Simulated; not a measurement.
# Scatterers in a linear Ag chain, part 2 of 5

Aim: how strongly do single defects scatter electrons in this chain?

DFT PBEsol, plane waves, PAW; relaxation of a chain's period (the session's first sound run).

So far. Step 2 (Relaxation of atoms and period): The cell's length comes to 2.596 Å with no moment.

### Step 3. The wire at its relaxed period

This step: DFT PBEsol, plane waves, PAW; channels and complex bands of a perfect chain.

At the relaxed period the Bloch states of the perfect chain are found at each energy: those that move forward count the open channels, and those that decay describe how a disturbance dies away inside the wire itself. An energy step of 0.035 eV is under the 0.039 eV that the program asks for its thermal average at 300 K.

File input.yaml:

```yaml
crystal:
  lattice:
    - [7.5, 0.0, 0.0]
    - [0.0, 7.5, 0.0]
    - [0.0, 0.0, 2.5958089705]
  atoms:
    - { symbol: Ag, position: [0.5, 0.5, 0.0] }
kpoints:
  mp_grid: { grid: [1, 1, 31] }
scf:
  occupations: { method: fermi_dirac, width: 0.05 }
hamiltonian:
  xc: pbesol
output:
  transmission:
    e_range: [-2, 2]
    de: 0.035
    kmesh: [1, 1]
    reduced_basis: true
    leads: [[0, 0]]
```

The run is started by

```sh
$ dft run input.yaml --threads 4 --pin off --max-ram 8192MiB --backend cpu --events-out ev --progress --plain --runs-dir out
```

Numbers of over 12 decimals in the logs are rounded to 6 here.

The log of the run:

```text
[...]
Crystal: 1 atoms, lattice volume = 146.014 Å³
Basis set: ecut = 420 eV, 2857 PW (Γ)
Bands: 14, of which v1, the nominal top of the filled ones, is band 10 counted from 1 (9 counted from 0)
Symmetry: 16 space group operations
[...]
k-points: 16 of 31
[...]
SCF iter   1: F=—  HF=-7520.501748 eV  |F-HF|=—  |Δ(HF+E_count)|=         —  Δρ=1.11e-3  dr2=1.80e-3  ethr=1.77e-3  ⟨swp⟩=5.2  Hψ=1135  notcnv=0
[...]
SCF iter   6: F=-7520.504264 eV  HF=-7520.504264 eV  |F-HF|=2.90e-9  |Δ(HF+E_count)|=   4.68e-8  Δρ=9.47e-7  dr2=1.61e-9  ethr=2.46e-10  ⟨swp⟩=2.8  Hψ=701  notcnv=0
SCF 1 converged in 6 iterations: F = -7520.504264 eV  dr2 = 1.61e-9
[...]
transmission: 4 of 24 steps passed
transmission: 8 of 24 steps passed
[...]
transmission: 24 of 24 steps passed
SCF converged after 6 iterations
Free energy (F): -7520.504264 eV
[...]
Internal energy: -7520.500383 eV  (E = F + TS)
E sigma→0 (E₀):  -7520.502323 eV
Entropy (-TS):   -0.003881 eV (-3.881 meV/atom)
Fermi energy:    -2.642375 eV
[...]
--- Band table (eV; the first three rows and the last of 16) ---
  k-point 0: bands = [... 6 lower, -5.4658, -4.4741, -4.4741, -3.8082, 0.6993, 0.6993, 2.2477, 3.4582]
  k-point 1: bands = [... 6 lower, -5.4621, -4.5013, -4.5013, -3.7913, 0.7366, 0.7366, 2.2698, 3.4805]
  k-point 2: bands = [... 6 lower, -5.4513, -4.5801, -4.5801, -3.7404, 0.8462, 0.8462, 2.3364, 3.5473]
  k-point 15: bands = [... 6 lower, -5.0990, -5.0985, -4.2802, 1.2355, 3.5326, 6.0654, 6.0654, 7.3563]
--- Transmission ---
  basis      : 497 plane waves across, 4 finite elements along
  points     : 1, standing for a mesh of 1 x 1
  filling    : by the input's occupations and mesh, since the crystals that have channels conduct as metals do. If one of these is a semiconductor, that mesh has misplaced its level
  energies   : 115 from -2.000000 to 1.990000 eV about the Fermi level, 0.035000 eV apart; the leads are filled to 0.000000 eV, and channels, transmission and decay are at -0.005000 eV
  crystal 0  : Ag1, at the sites [0, 0], period 2.5958 Å: whole cells are its period
    offset         : up to 0.0000 Å between an atom of the period and one for which it stands
    filled         : 31.2 meV over the level at which it is neutral
    channels       : 1.000000e0 a spin
    conductance    : 1.3774e14 S/m² at 300 K; may be off by some 0.0 % by where its bands' edges are placed, 0.0 % from the distance to neutral
```

Elapsed: 5.3 s, on 4 threads of Intel Xeon 6975P-C (Granite Rapids), shared host; peak memory 0.5 GiB; 17 s of CPU time.

Reading the cycles: dr2 is the Hartree energy of the density residual (eV), the measure of convergence; HF is the Harris–Foulkes estimate of the energy, which meets the free energy F at convergence.

This step gave:

```yaml
energy_at_zero_smearing: -7520.5023 eV
channels_at_the_energy_nearest_the_fermi_level_one_spin: 1
conductance_of_the_lead_as_this_run_defines_it: 1.0000 G₀
band_gap: 0 eV
```

Table of open channels of the lead, one spin by energy, zero at the Fermi level:

```csv
energy (eV),"open channels of the lead, one spin"
-2.000,3
-1.790,1
-1.615,0
-1.405,0
-1.195,0
-0.985,1
-0.810,1
-0.600,1
-0.390,1
-0.215,1
-0.005,1
0.205,1
0.415,1
0.590,1
0.800,1
1.010,1
1.185,1
1.395,1
1.605,1
1.815,1
```

The slowest values at each energy, most degenerate partners merged, listed up to 1.5 1/Å. The Im kz of the slowest decaying states by energy, zero at the Fermi level:

```
energy (eV)  decay 1 (Å⁻¹)  decay 2 (Å⁻¹)  decay 3 (Å⁻¹)  decay 4 (Å⁻¹)
     -2.000          0.560          0.719          0.719           1.38
     -1.790         0.0958          0.483          0.825          0.825
     -1.615         0.0603          0.212          0.409          0.893
     -1.405          0.226          0.287          0.296          0.959
     -1.195          0.103          0.315          0.340           1.01
     -0.985          0.379          0.384           1.06           1.06
     -0.810          0.405          0.433           1.09           1.09
     -0.600          0.430          0.485           1.13           1.13
     -0.390          0.449          0.531           1.16           1.16
     -0.215          0.462          0.566           1.18           1.18
     -0.005          0.473          0.603           1.16           1.21
      0.205          0.481          0.637           1.14           1.22
      0.415          0.486          0.668           1.11           1.20
      0.590          0.487          0.691           1.09           1.19
      0.800          0.486          0.717           1.06           1.17
      1.010          0.481          0.740           1.04           1.15
      1.185          0.475          0.758           1.01           1.14
      1.395          0.465          0.778          0.984           1.12
      1.605          0.451          0.796          0.954           1.10
      1.815          0.434          0.812          0.923           1.08
```

By hand: the program gives 1.3774 × 10^14 S/m² over the cell's cross-section of 56.25 Å² = 5.625 × 10^-19 m², so one cell conducts 7.748 × 10^-5 S. Divided by G0 = 2e²/h = 7.748 × 10^-5 S this is 1.000 G0, a resistance of 12.9 kΩ.

At the computed energy nearest the Fermi level there are 1 channel a spin, and the thermal average gives 1.000 G₀.

### Step 4. Relaxation of the scattering region, 12 atoms, spin none, defect one Ag replaced by K

This step: DFT PBEsol, plane waves, PAW; relaxation of a junction in a chain, ends held.

System of this step: linear Ag chain, one Ag replaced by K. The cell holds 12 atoms: 11 Ag and 1 K. Cell: a = 7.500 Å, b = 7.500 Å, c = 32.194 Å, α = 90.0°, β = 90.0°, γ = 90.0°. Regions: held atoms, 7 atoms (7 Ag); free atoms, 5 atoms (4 Ag and 1 K). Vacuum lies along a and b. The structure's axis is c.

5 atoms at the defect are free to relax, while 7 stay where the perfect chain has them, so that the ends still repeat as a lead.

File input.yaml:

```yaml
crystal:
  lattice:
    - [7.5, 0.0, 0.0]
    - [0.0, 7.5, 0.0]
    - [0.0, 0.0, 32.1937076455]
  atoms:
    - { symbol: Ag, position: [0.5, 0.5, 0.0] }
    - { symbol: Ag, position: [0.5, 0.5, 0.080630942] }
    - { symbol: Ag, position: [0.5, 0.5, 0.161261884] }
    - { symbol: Ag, position: [0.5, 0.5, 0.241892826] }
    - { symbol: Ag, position: [0.5, 0.5, 0.322523768] }
    - { symbol: Ag, position: [0.5, 0.5, 0.403154709] }
    - { symbol: K, position: [0.5, 0.5, 0.5] }
    - { symbol: Ag, position: [0.5, 0.5, 0.596845291] }
    - { symbol: Ag, position: [0.5, 0.5, 0.677476232] }
    - { symbol: Ag, position: [0.5, 0.5, 0.758107174] }
    - { symbol: Ag, position: [0.5, 0.5, 0.838738116] }
    - { symbol: Ag, position: [0.5, 0.5, 0.919369058] }
kpoints:
  mp_grid: { grid: [1, 1, 2] }
scf:
  occupations: { method: fermi_dirac, width: 0.05 }
hamiltonian:
  xc: pbesol
relax:
  constraints: [{ sites: [0, 1, 2, 3, 9, 10, 11] }]
  f_tol: 0.03
  max_steps: 40
```

The log of the run:

```text
[...]
Crystal: 12 atoms, lattice volume = 1810.896 Å³
Basis set: ecut = 420 eV, 35491 PW (Γ), exchange–correlation on 108×108×432 points (8 copies of the dense FFT grid, shifted against one another)
Bands: 131, of which v1, the nominal top of the filled ones, is band 109 counted from 1 (108 counted from 0)
Symmetry: 16 space group operations
[...]
k-points: 2
[...]
SCF iter   1: F=—  HF=-84241.892419 eV  |F-HF|=—  |Δ(HF+E_count)|=         —  Δρ=1.88e-3  dr2=1.81e-1  ethr=1.77e-3  ⟨swp⟩=7.5  Hψ=1095  notcnv=0  defer=9
[...]
SCF iter   6: F=-84241.878116 eV  HF=-84241.878115 eV  |F-HF|=1.28e-6  |Δ(HF+E_count)|=   1.55e-5  Δρ=1.17e-5  dr2=3.39e-6  ethr=1.03e-8  ⟨swp⟩=3.0  Hψ=971  notcnv=0
SCF 1 converged in 6 iterations: F = -84241.878116 eV  dr2 = 3.39e-6
[...]
relax step   1: F+E_penalty+E_count = -84241.87811638 eV  Δ(F+E_penalty+E_count) = +0.000e0 eV  max|allowed force component| = 7.917e-2 eV/Å  Δτ_max = 0.0000 Å  (6 SCF iters, dr2 threshold 2.25e-5 eV, accepted)
[...]
SCF iter   5: F=-84241.878773 eV  HF=-84241.878773 eV  |F-HF|=1.52e-8  |Δ(HF+E_count)|=   1.43e-7  Δρ=1.77e-6  dr2=5.10e-8  ethr=4.59e-11  ⟨swp⟩=4.5  Hψ=831  notcnv=0
SCF 2 converged in 5 iterations: F = -84241.878773 eV  dr2 = 5.10e-8
relax step   2: F+E_penalty+E_count = -84241.87877285 eV  Δ(F+E_penalty+E_count) = -6.565e-4 eV  max|allowed force component| = 3.725e-3 eV/Å  Δτ_max = 0.0091 Å  (5 SCF iters, accepted)
SCF converged after 5 iterations
Free energy (F): -84241.878773 eV
[...]
Internal energy: -84241.849387 eV  (E = F + TS)
E sigma→0 (E₀):  -84241.864080 eV
Entropy (-TS):   -0.029386 eV (-2.449 meV/atom)
Fermi energy:    -2.367851 eV
[...]
--- Forces (eV/Å), atoms counted from 1 ---
  atom   1  Ag     0.00000000     0.00000000     0.00000000
  atom   2  Ag    -0.00000000    -0.00000000    -0.00090923
  atom   3  Ag     0.00000000     0.00000000     0.00630509
  atom   4  Ag    -0.00000000     0.00000000     0.02590407
  atom   5  Ag     0.00000000    -0.00000000     0.00046185
  atom   6  Ag     0.00000000     0.00000000    -0.00372478
  atom   7  K      0.00000000     0.00000000     0.00000000
  atom   8  Ag     0.00000000     0.00000000     0.00372478
  atom   9  Ag     0.00000000    -0.00000000    -0.00046185
  atom  10  Ag    -0.00000000     0.00000000    -0.02590407
  atom  11  Ag     0.00000000     0.00000000    -0.00630509
  atom  12  Ag    -0.00000000    -0.00000000     0.00090923
  max |Σ_I F_I| component: 3.69e-18 eV/Å
--- Relaxed structure (2 steps of the walk, 2 accepted, 0 SCFs on fresh bases) ---
  F+E_penalty+E_count = -84241.87877285 eV   max|allowed force component| = 3.725e-3 eV/Å
  atoms:
    - { symbol: Ag, position: [0.5, 0.5, 0.0] }
    - { symbol: Ag, position: [0.5, 0.5, 0.080630942] }
    - { symbol: Ag, position: [0.5, 0.5, 0.161261884] }
    - { symbol: Ag, position: [0.5, 0.5, 0.241892826] }
    - { symbol: Ag, position: [0.5, 0.5, 0.322807] }
    - { symbol: Ag, position: [0.5, 0.5, 0.403207] }
    - { symbol: K, position: [0.5, 0.5, 0.5] }
    - { symbol: Ag, position: [0.5, 0.5, 0.596793] }
    - { symbol: Ag, position: [0.5, 0.5, 0.677193] }
    - { symbol: Ag, position: [0.5, 0.5, 0.758107174] }
    - { symbol: Ag, position: [0.5, 0.5, 0.838738116] }
    - { symbol: Ag, position: [0.5, 0.5, 0.919369058] }
```

Run time: 6.4 s. Hardware: 4 threads; peak memory 2.4 GiB; 23 s of CPU time.

The steps of the relaxation:

| step | energy less that of the first step (eV) | largest force component (eV/Å) |
| --- | --- | --- |
| 1 | 0.0000 | 0.0792 |
| 2 | -0.0007 | 0.0037 |

Forces are held to the 16 operations that the run works with; a distortion that breaks them can't arise in this run.

Numbers from this step:

* energy at zero smearing: -84241.8641 eV

The largest force component on a free atom ends at 0.004 eV/Å, under the limit of 0.03. K ends nearest to Ag at 3.12 Å and Ag at 3.12 Å.

(Continued in part 3 of 5.)

[Logs are printed without paths, hosts, clocks, repeated set-up lines and the standing remarks that a program may print on its own settings, such as how far it seeks lower states.]

[Hosts, paths, dates, database ids (printed as entryN), source tags and the programs' standing remarks are cut or masked in the printed files.]
